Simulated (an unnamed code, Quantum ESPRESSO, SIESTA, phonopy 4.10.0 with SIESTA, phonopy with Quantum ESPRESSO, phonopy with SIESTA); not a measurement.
# Sn2C (Fm-3m): modes at Γ in several programs, part 2 of 2

Is this structure of Sn2C (Fm-3m) stable at the zone centre, and do the programs agree?

Quantum ESPRESSO 7.5; DFT LDA, plane waves, GBRV ultrasoft pseudopotentials (first level; the others are named where they enter).

So far, highest optical zone-centre mode (no LO-TO term) (cm⁻¹): step 5 (force constants by phonopy, Quantum ESPRESSO LDA (own cell)) 122.

The structure was built from a prototype and need not be the compound's stable phase.

### Step 7. Force constants by phonopy, SIESTA LDA TZP

Level of this step: DFT LDA, numerical atomic orbitals (TZP), PseudoDojo norm-conserving pseudopotentials converted to PSML (phonopy 4.10.0 with SIESTA).

The input, phonons.py:

```python
import numpy as np
import phonopy

ph = phonopy.load('phonopy_disp.yaml', produce_fc=False, is_nac=False)
f = np.load('forces.npy')
ph.forces = f - f.mean(axis=1, keepdims=True)
ph.produce_force_constants()
ph.symmetrize_force_constants()
ph.run_qpoints([[0, 0, 0]])
print('THz', np.round(ph.qpoints.frequencies[0], 3))
ph.set_irreps([0, 0, 0], degeneracy_tolerance=0.05)
ph.show_irreps()
```

The run is started by

```
python phonons.py
```

Output:

```text
THz [0.    0.    0.    1.467 1.467 1.467 3.898 3.898 3.898]

-------------------------------
  Irreducible representations
-------------------------------
q-point: [0. 0. 0.]
Point group: m-3m
Point group at q-point: m-3m

Original rotation matrices:

     1         2         3         4         5         6
 --------  --------  --------  --------  --------  --------
  1  0  0  -1  0  0   1  1  1  -1 -1 -1   0  1  0   0 -1  0
  0  1  0   0 -1  0   0  0 -1   0  0  1   1  0  0  -1  0  0
  0  0  1   0  0 -1  -1  0  0   1  0  0  -1 -1 -1   1  1  1

     7         8         9        10        11        12
 --------  --------  --------  --------  --------  --------
  0  0 -1   0  0  1  -1 -1 -1   1  1  1   0 -1  0   0  1  0
  1  1  1  -1 -1 -1   0  0  1   0  0 -1  -1  0  0   1  0  0
  0 -1  0   0  1  0   0  1  0   0 -1  0   0  0 -1   0  0  1

    13        14        15        16        17        18
 --------  --------  --------  --------  --------  --------
  0  0  1   0  0 -1  -1  0  0   1  0  0   0  0  1   0  0 -1
 -1 -1 -1   1  1  1   0 -1  0   0  1  0   1  0  0  -1  0  0
  1  0  0  -1  0  0   1  1  1  -1 -1 -1   0  1  0   0 -1  0

    19        20        21        22        23        24
 --------  --------  --------  --------  --------  --------
 -1  0  0   1  0  0  -1 -1 -1   1  1  1   0 -1  0   0  1  0
  1  1  1  -1 -1 -1   0  1  0   0 -1  0   0  0 -1   0  0  1
  0  0 -1   0  0  1   1  0  0  -1  0  0   1  1  1  -1 -1 -1

    25        26        27        28        29        30
 --------  --------  --------  --------  --------  --------
  0  1  0   0 -1  0   0  0 -1   0  0  1   1  0  0  -1  0  0
 -1 -1 -1   1  1  1   0 -1  0   0  1  0   0  0  1   0  0 -1
  0  0  1   0  0 -1  -1  0  0   1  0  0  -1 -1 -1   1  1  1

    31        32        33        34        35        36
 --------  --------  --------  --------  --------  --------
  1  1  1  -1 -1 -1   0  1  0   0 -1  0   0  0 -1   0  0  1
[...]
37        38        39        40        41        42
 --------  --------  --------  --------  --------  --------
[...]
43        44        45        46        47        48
 --------  --------  --------  --------  --------  --------
[...]
Transformation matrix:

 0.000  0.500  0.500
 0.500  0.000  0.500
 0.500  0.500  0.000

Rotation matrices after transformation matrix:

     E         i        C4        S4       C4^2       sgh
 --------  --------  --------  --------  --------  --------
[...]
C4        S4       C4^2       sgh       C2        sgd
 --------  --------  --------  --------  --------  --------
[...]
C4^2       sgh       C2        sgd       C3        S6
 --------  --------  --------  --------  --------  --------
[...]
C2        sgd       C3        S6        C4        S4
 --------  --------  --------  --------  --------  --------
[...]
C3        S6        C2        sgd       C3        S6
 --------  --------  --------  --------  --------  --------
[...]
C4        S4        C3        S6        C4        S4
 --------  --------  --------  --------  --------  --------
[...]
0  1  0   0 -1  0   0  0  1   0  0 -1   0  0  1   0  0 -1
  1  0  0  -1  0  0   1  0  0  -1  0  0   0 -1  0   0  1  0

    C3        S6        C2        sgd       C3        S6
 --------  --------  --------  --------  --------  --------
  0 -1  0   0  1  0  -1  0  0   1  0  0   0 -1  0   0  1  0
  0  0  1   0  0 -1   0  0  1   0  0 -1   0  0 -1   0  0  1
 -1  0  0   1  0  0   0  1  0   0 -1  0   1  0  0  -1  0  0

    C2        sgd       C3        S6        C4        S4
 --------  --------  --------  --------  --------  --------
 -1  0  0   1  0  0   0  1  0   0 -1  0   1  0  0  -1  0  0
  0  0 -1   0  0  1   0  0 -1   0  0  1   0  0 -1   0  0  1
  0 -1  0   0  1  0  -1  0  0   1  0  0   0  1  0   0 -1  0

Character table:

  1 (  -0.000): T1u
    ( 3,   0.0) ( 3, 180.0) ( 1,   0.0) ( 1, 180.0) ( 1, 180.0) ( 1,   0.0)
    ( 1,   0.0) ( 1, 180.0) ( 1, 180.0) ( 1,   0.0) ( 1, 180.0) ( 1,   0.0)
    ( 1, 180.0) ( 1,   0.0) ( 1, 180.0) ( 1,   0.0) ( 0,   0.0) ( 0,   0.0)
    ( 1, 180.0) ( 1,   0.0) ( 0,   0.0) ( 0,   0.0) ( 1,   0.0) ( 1, 180.0)
    ( 0,   0.0) ( 0,   0.0) ( 1, 180.0) ( 1,   0.0) ( 0,   0.0) ( 0,   0.0)
    ( 1,   0.0) ( 1, 180.0) ( 0,   0.0) ( 0,   0.0) ( 1,   0.0) ( 1, 180.0)
    ( 0,   0.0) ( 0,   0.0) ( 1, 180.0) ( 1,   0.0) ( 0,   0.0) ( 0,   0.0)
    ( 1, 180.0) ( 1,   0.0) ( 0,   0.0) ( 0,   0.0) ( 1,   0.0) ( 1, 180.0)

  4 (   1.467): T1u
    ( 3,   0.0) ( 3, 180.0) ( 1,   0.0) ( 1, 180.0) ( 1, 180.0) ( 1,   0.0)
    ( 1,   0.0) ( 1, 180.0) ( 1, 180.0) ( 1,   0.0) ( 1, 180.0) ( 1,   0.0)
    ( 1, 180.0) ( 1,   0.0) ( 1, 180.0) ( 1,   0.0) ( 0,   0.0) ( 0,   0.0)
    ( 1, 180.0) ( 1,   0.0) ( 0,   0.0) ( 0,   0.0) ( 1,   0.0) ( 1, 180.0)
    ( 0,   0.0) ( 0,   0.0) ( 1, 180.0) ( 1,   0.0) ( 0,   0.0) ( 0,   0.0)
    ( 1,   0.0) ( 1, 180.0) ( 0,   0.0) ( 0,   0.0) ( 1,   0.0) ( 1, 180.0)
    ( 0,   0.0) ( 0,   0.0) ( 1, 180.0) ( 1,   0.0) ( 0,   0.0) ( 0,   0.0)
    ( 1, 180.0) ( 1,   0.0) ( 0,   0.0) ( 0,   0.0) ( 1,   0.0) ( 1, 180.0)

  7 (   3.898): T2g
    ( 3,   0.0) ( 3,   0.0) ( 1, 180.0) ( 1, 180.0) ( 1, 180.0) ( 1, 180.0)
    ( 1, 180.0) ( 1, 180.0) ( 1, 180.0) ( 1, 180.0) ( 1,   0.0) ( 1,   0.0)
    ( 1, 180.0) ( 1, 180.0) ( 1,   0.0) ( 1,   0.0) ( 0,   0.0) ( 0,   0.0)
    ( 1,   0.0) ( 1,   0.0) ( 0,   0.0) ( 0,   0.0) ( 1, 180.0) ( 1, 180.0)
    ( 0,   0.0) ( 0,   0.0) ( 1,   0.0) ( 1,   0.0) ( 0,   0.0) ( 0,   0.0)
    ( 1, 180.0) ( 1, 180.0) ( 0,   0.0) ( 0,   0.0) ( 1, 180.0) ( 1, 180.0)
    ( 0,   0.0) ( 0,   0.0) ( 1,   0.0) ( 1,   0.0) ( 0,   0.0) ( 0,   0.0)
    ( 1,   0.0) ( 1,   0.0) ( 0,   0.0) ( 0,   0.0) ( 1, 180.0) ( 1, 180.0)
```

Numbers from this step:

```yaml
highest_optical_zone_centre_mode_no_lo_to_term: 130.0 cm⁻¹
lowest_optical_zone_centre_mode: 48.94 cm⁻¹
```

No LO-TO term; unit eigenvectors of the mass-weighted matrix. The modes at Γ (shares of kinetic energy by element, %):

```
mode  frequency (cm⁻¹)  symmetry  C %  Sn %
   1               0.0       T1u    5    95
   2               0.0       T1u    5    95
   3               0.0       T1u    5    95
   4              48.9       T1u   95     5
   5              48.9       T1u   95     5
   6              48.9       T1u   95     5
   7             130.0       T2g    0   100
   8             130.0       T2g    0   100
   9             130.0       T2g    0   100
```

Displacements in mode 4 (48.9 cm⁻¹), the largest set to 1:
```
C1   0.00 -0.08  1.00
Sn2  0.00  0.00 -0.05
Sn3  0.00  0.00 -0.05
```

Displacements in mode 9 (130.0 cm⁻¹), the largest set to 1:
```
C1   0.00  0.00  0.00
Sn2 -0.01  1.00 -0.01
Sn3  0.01 -1.00  0.01
```

The highest optical mode goes from 122 cm⁻¹ in the first level to 130 cm⁻¹ in the same cell. The imaginary modes of the first level are gone.

### Step 8. Side by side: Quantum ESPRESSO LDA GBRV ultrasoft 45 (own cell) and SIESTA LDA TZP

Both runs label their modes, so like is set beside like.

The SIESTA run has an energy shift of 0.01 Ry.

Numbers from this step:

| Item | Value |
| --- | --- |
| root-mean-square difference | 101.3 cm⁻¹ |
| largest difference | 143.0 cm⁻¹ |

Optical modes, paired by symmetry label. Frequencies side by side, by row:

```csv
q (reciprocal lattice),mode,Quantum ESPRESSO LDA GBRV ultrasoft 45 (own cell) (cm⁻¹),SIESTA LDA TZP (cm⁻¹)
0 0 0,1,-94.07,48.94
0 0 0,2,-94.07,48.94
0 0 0,3,-94.07,48.94
0 0 0,7,122.4,130
0 0 0,8,122.4,130
0 0 0,9,122.4,130
```

The largest difference on the solved modes is 143.0 cm⁻¹, 117 % of the first level's highest frequency, on a mode that goes from 94i to 49 cm⁻¹.

### Step 9. Forces on displaced atoms, SIESTA LDA DZP

Strictly confined atomic orbitals (DZP) keep the basis small; forces then carry an error of the basis and a ripple from the real-space grid.

This step: DFT LDA, numerical atomic orbitals (DZP), PseudoDojo norm-conserving pseudopotentials converted to PSML (SIESTA 5.4.2).

The input, forces.py:

```python
import os
import numpy as np
from ase.io import read, write
from ase.units import Rydberg
from ase.calculators.siesta import Siesta
from ase.calculators.siesta.parameters import Species
from glob import glob

def calculator(label):
    return Siesta(label='siesta', directory=label, command='mpirun -n 4 siesta < PREFIX.fdf > PREFIX.out', xc='PW92', basis_set='DZP',
                  energy_shift=0.002 * Rydberg, mesh_cutoff=800 * Rydberg, spin='non-polarized', pseudo_path=os.path.abspath('pseudo'), symlink_pseudos=True,
                  species=[Species(symbol=e, basis_set='DZP', pseudopotential=e + '.psml') for e in ['C', 'Sn']],
                  fdf_arguments={'kgrid.MonkhorstPack': ['12 0 0 0.0', '0 12 0 0.0', '0 0 12 0.0'], 'SCF.DM.Tolerance': 1e-6, 'MaxSCFIterations': 200, 'SCF.MustConverge': True,
                                 'ElectronicTemperature': '0.1 eV', 'SCF.Mixer.Weight': 0.2, 'SCF.Mixer.History': 8, 'Diag.ParallelOverK': True,
                                 'Grid.CellSampling': ['0.5 0.5 0.0', '0.5 0.0 0.5', '0.0 0.5 0.5']})

forces = []
for name in sorted(glob('POSCAR-*')):
    atoms = read(name, format='vasp')
    atoms.calc = calculator(name.replace('POSCAR', 'disp'))
    forces.append(atoms.get_forces())
    print(name, 'energy', round(atoms.get_potential_energy(), 6), 'eV  largest force', round(float(abs(forces[-1]).max()), 5), 'eV/A', flush=True)
np.save('forces.npy', np.array(forces))
```

The input, POSCAR:

```
C  Sn
 1.0000000000000000
     0.0000000000000000    3.1016499999999998    3.1016500000000007
     3.1016500000000011    0.0000000000000000    3.1016499999999994
     3.1016500000000011    3.1016499999999989    0.0000000000000000
 C   Sn 
   1   2
Direct
  0.0000000000000000  0.0000000000000000  0.0000000000000000
  0.2500000000000000  0.2500000000000000  0.2500000000000000
  0.7500000000000000  0.7499999999999999  0.7500000000000001
```

The input, displace.py:

```python
import phonopy
from phonopy.interface.calculator import read_crystal_structure, write_supercells_with_displacements

cell, info = read_crystal_structure('POSCAR', interface_mode='vasp')
ph = phonopy.Phonopy(cell, supercell_matrix=[1, 1, 1], primitive_matrix='P')
ph.generate_displacements(distance=0.02)
write_supercells_with_displacements('vasp', ph.supercell, ph.supercells_with_displacements)
ph.save('phonopy_disp.yaml')
print(len(ph.supercells_with_displacements), 'displaced supercells of', len(ph.supercell), 'atoms')
```

The run is started by

```
python displace.py
python forces.py
```

Output:

```text
POSCAR-001 energy -4435.679204 eV  largest force 0.00323 eV/A
POSCAR-002 energy -4435.678396 eV  largest force 0.05502 eV/A
```

Numbers from this step:

```yaml
net_force_left_over_by_displaced_cell: 1.80e-4, 1.70e-4 eV/Å
```

The largest force components lie between 0.0032 and 0.055 eV/Å; forces this small want a tight SCF.

### Step 10. Force constants by phonopy, SIESTA LDA DZP

phonons.py is that of step 7.

The run is started by

```
python phonons.py
```

Output:

```text
THz [-0.     0.     0.     2.168  2.168  2.168  3.976  3.976  3.976]

-------------------------------
  Irreducible representations
-------------------------------
q-point: [0. 0. 0.]
Point group: m-3m
Point group at q-point: m-3m

Original rotation matrices:

     1         2         3         4         5         6
 --------  --------  --------  --------  --------  --------
  1  0  0  -1  0  0   1  1  1  -1 -1 -1   0  1  0   0 -1  0
  0  1  0   0 -1  0   0  0 -1   0  0  1   1  0  0  -1  0  0
  0  0  1   0  0 -1  -1  0  0   1  0  0  -1 -1 -1   1  1  1

     7         8         9        10        11        12
 --------  --------  --------  --------  --------  --------
[...]
13        14        15        16        17        18
 --------  --------  --------  --------  --------  --------
[...]
37        38        39        40        41        42
[...]
43        44        45        46        47        48
[...]
Transformation matrix:

 0.000  0.500  0.500
 0.500  0.000  0.500
 0.500  0.500  0.000

[...]
C4        S4       C4^2       sgh       C2        sgd
[...]
C4^2       sgh       C2        sgd       C3        S6
[...]
C2        sgd       C3        S6        C4        S4
[...]
C3        S6        C2        sgd       C3        S6
[...]
C4        S4        C3        S6        C4        S4
[...]
C3        S6        C2        sgd       C3        S6
 --------  --------  --------  --------  --------  --------
[...]
C2        sgd       C3        S6        C4        S4
 --------  --------  --------  --------  --------  --------
[...]
0  0 -1   0  0  1   0  0 -1   0  0  1   0  0 -1   0  0  1
  0 -1  0   0  1  0  -1  0  0   1  0  0   0  1  0   0 -1  0

Character table:

  1 (  -0.000): T1u
    ( 3,   0.0) ( 3, 180.0) ( 1,   0.0) ( 1, 180.0) ( 1, 180.0) ( 1,   0.0)
    ( 1,   0.0) ( 1, 180.0) ( 1, 180.0) ( 1,   0.0) ( 1, 180.0) ( 1,   0.0)
    ( 1, 180.0) ( 1,   0.0) ( 1, 180.0) ( 1,   0.0) ( 0,   0.0) ( 0,   0.0)
[...]
4 (   2.168): T1u
[...]
7 (   3.976): T2g
[...]
( 0,   0.0) ( 0,   0.0) ( 1,   0.0) ( 1,   0.0) ( 0,   0.0) ( 0,   0.0)
    ( 1,   0.0) ( 1,   0.0) ( 0,   0.0) ( 0,   0.0) ( 1, 180.0) ( 1, 180.0)
```

Numbers from this step:

```yaml
highest_optical_zone_centre_mode_no_lo_to_term: 132.6 cm⁻¹
lowest_optical_zone_centre_mode: 72.32 cm⁻¹
```

No LO-TO term; unit eigenvectors of the mass-weighted matrix. Modes at Γ, with each element's share of the kinetic energy:

```csv
mode,frequency (cm⁻¹),symmetry,C %,Sn %
1,0.0,T1u,5,95
2,0.0,T1u,5,95
3,0.0,T1u,5,95
4,72.3,T1u,95,5
5,72.3,T1u,95,5
6,72.3,T1u,95,5
7,132.6,T2g,0,100
8,132.6,T2g,0,100
9,132.6,T2g,0,100
```

Displacements in mode 4 (72.3 cm⁻¹), the largest set to 1:
```
C1   0.00  0.00  1.00
Sn2  0.00  0.00 -0.05
Sn3  0.00  0.00 -0.05
```

Displacements in mode 9 (132.6 cm⁻¹), the largest set to 1:
```
C1   0.00  0.00  0.00
Sn2  0.77 -0.02 -1.00
Sn3 -0.77  0.02  1.00
```

The highest optical mode goes from 122 cm⁻¹ in the first level to 133 cm⁻¹ in the same cell. The imaginary modes of the first level are gone.

### Step 11. Side by side: Quantum ESPRESSO LDA GBRV ultrasoft 45 (own cell) and SIESTA LDA DZP

The SIESTA run has an energy shift of 0.002 Ry.

Numbers from this step:

* root-mean-square difference: 117.9 cm⁻¹
* largest difference: 166.4 cm⁻¹

Optical modes, paired by symmetry label. Frequencies side by side, by row:

```csv
q (reciprocal lattice),mode,Quantum ESPRESSO LDA GBRV ultrasoft 45 (own cell) (cm⁻¹),SIESTA LDA DZP (cm⁻¹)
0 0 0,1,-94.07,72.32
0 0 0,2,-94.07,72.32
0 0 0,3,-94.07,72.32
0 0 0,7,122.4,132.6
0 0 0,8,122.4,132.6
0 0 0,9,122.4,132.6
```

The largest difference on the solved modes is 166.4 cm⁻¹, 136 % of the first level's highest frequency, on a mode that goes from 94i to 72 cm⁻¹.

### Step 12. All levels side by side

Results are set side by side.

Optical modes at the zone centre, no LO-TO term. Levels:

```
                                            level  volume (Å³/atom)  highest (cm⁻¹)  median (cm⁻¹)  lowest optical (cm⁻¹)  imaginary modes
Quantum ESPRESSO LDA GBRV ultrasoft 45 (own cell)             19.89           122.4           14.2                  -94.1                3
                                   SIESTA LDA TZP             19.89             130           89.5                   48.9                0
                                   SIESTA LDA DZP             19.89           132.6          102.5                   72.3                0
```

The highest mode spans 122.4 to 132.6 cm⁻¹ over the rows.

### Step 13. Summary of results

```json
{
 "space group after relaxation": "Fm-3m",
 "highest and lowest optical mode, Quantum ESPRESSO LDA GBRV ultrasoft 45 (own cell)": "122 and -94 cm⁻¹",
 "highest and lowest optical mode, SIESTA LDA TZP": "130 and 49 cm⁻¹",
 "highest and lowest optical mode, SIESTA LDA DZP": "133 and 72 cm⁻¹",
 "highest optical zone-centre mode (no LO-TO term) (first level)": "122.4 cm⁻¹"
}
```

In words: With Quantum ESPRESSO LDA the optical modes of Sn2C at the zone centre run from 94i to 122 cm⁻¹, so the structure is a saddle point at this level. In the first level's cell, SIESTA LDA TZP misses Quantum ESPRESSO LDA GBRV ultrasoft 45 by 83 %, and SIESTA LDA DZP, the farthest, misses it by 96 % of its highest frequency (root mean square). SIESTA LDA TZP and SIESTA LDA DZP stand 14 % apart by the same measure, nearer to each other than either is to the first. Imaginary modes count as negative numbers here; near zero a small change of the force constants moves a frequency far, so these shares overstate differences in soft modes and another measure could rank the levels otherwise. The forces of SIESTA LDA TZP don't sum to zero, a ripple of the grid, which takes part in the differences above. Only Quantum ESPRESSO LDA GBRV ultrasoft 45 (own cell) has imaginary modes at the zone centre. These are harmonic frequencies at zero temperature: anharmonic shifts and linewidths and thermal expansion are left out. In a metal the frequencies hang on the k mesh and the smearing, most of all near Kohn anomalies. The unnamed code's run uses PAW files made for PBE under another functional. The structure is a hypothetical one, built on a prototype. The electrons are smeared by 0.1 eV in the forces, which acts like an electron temperature; in a metal or semimetal, modes can move by several per cent with it and with the k mesh.

[Host names and launcher messages were left out of these logs when they were recorded.]

[Logs are printed without paths, hosts, clocks, repeated set-up lines and the standing remarks that a program may print on its own settings, such as how far it seeks lower states.]

[Hosts, paths, dates, database ids (printed as entryN), source tags and the programs' standing remarks are cut or masked in the printed files.]
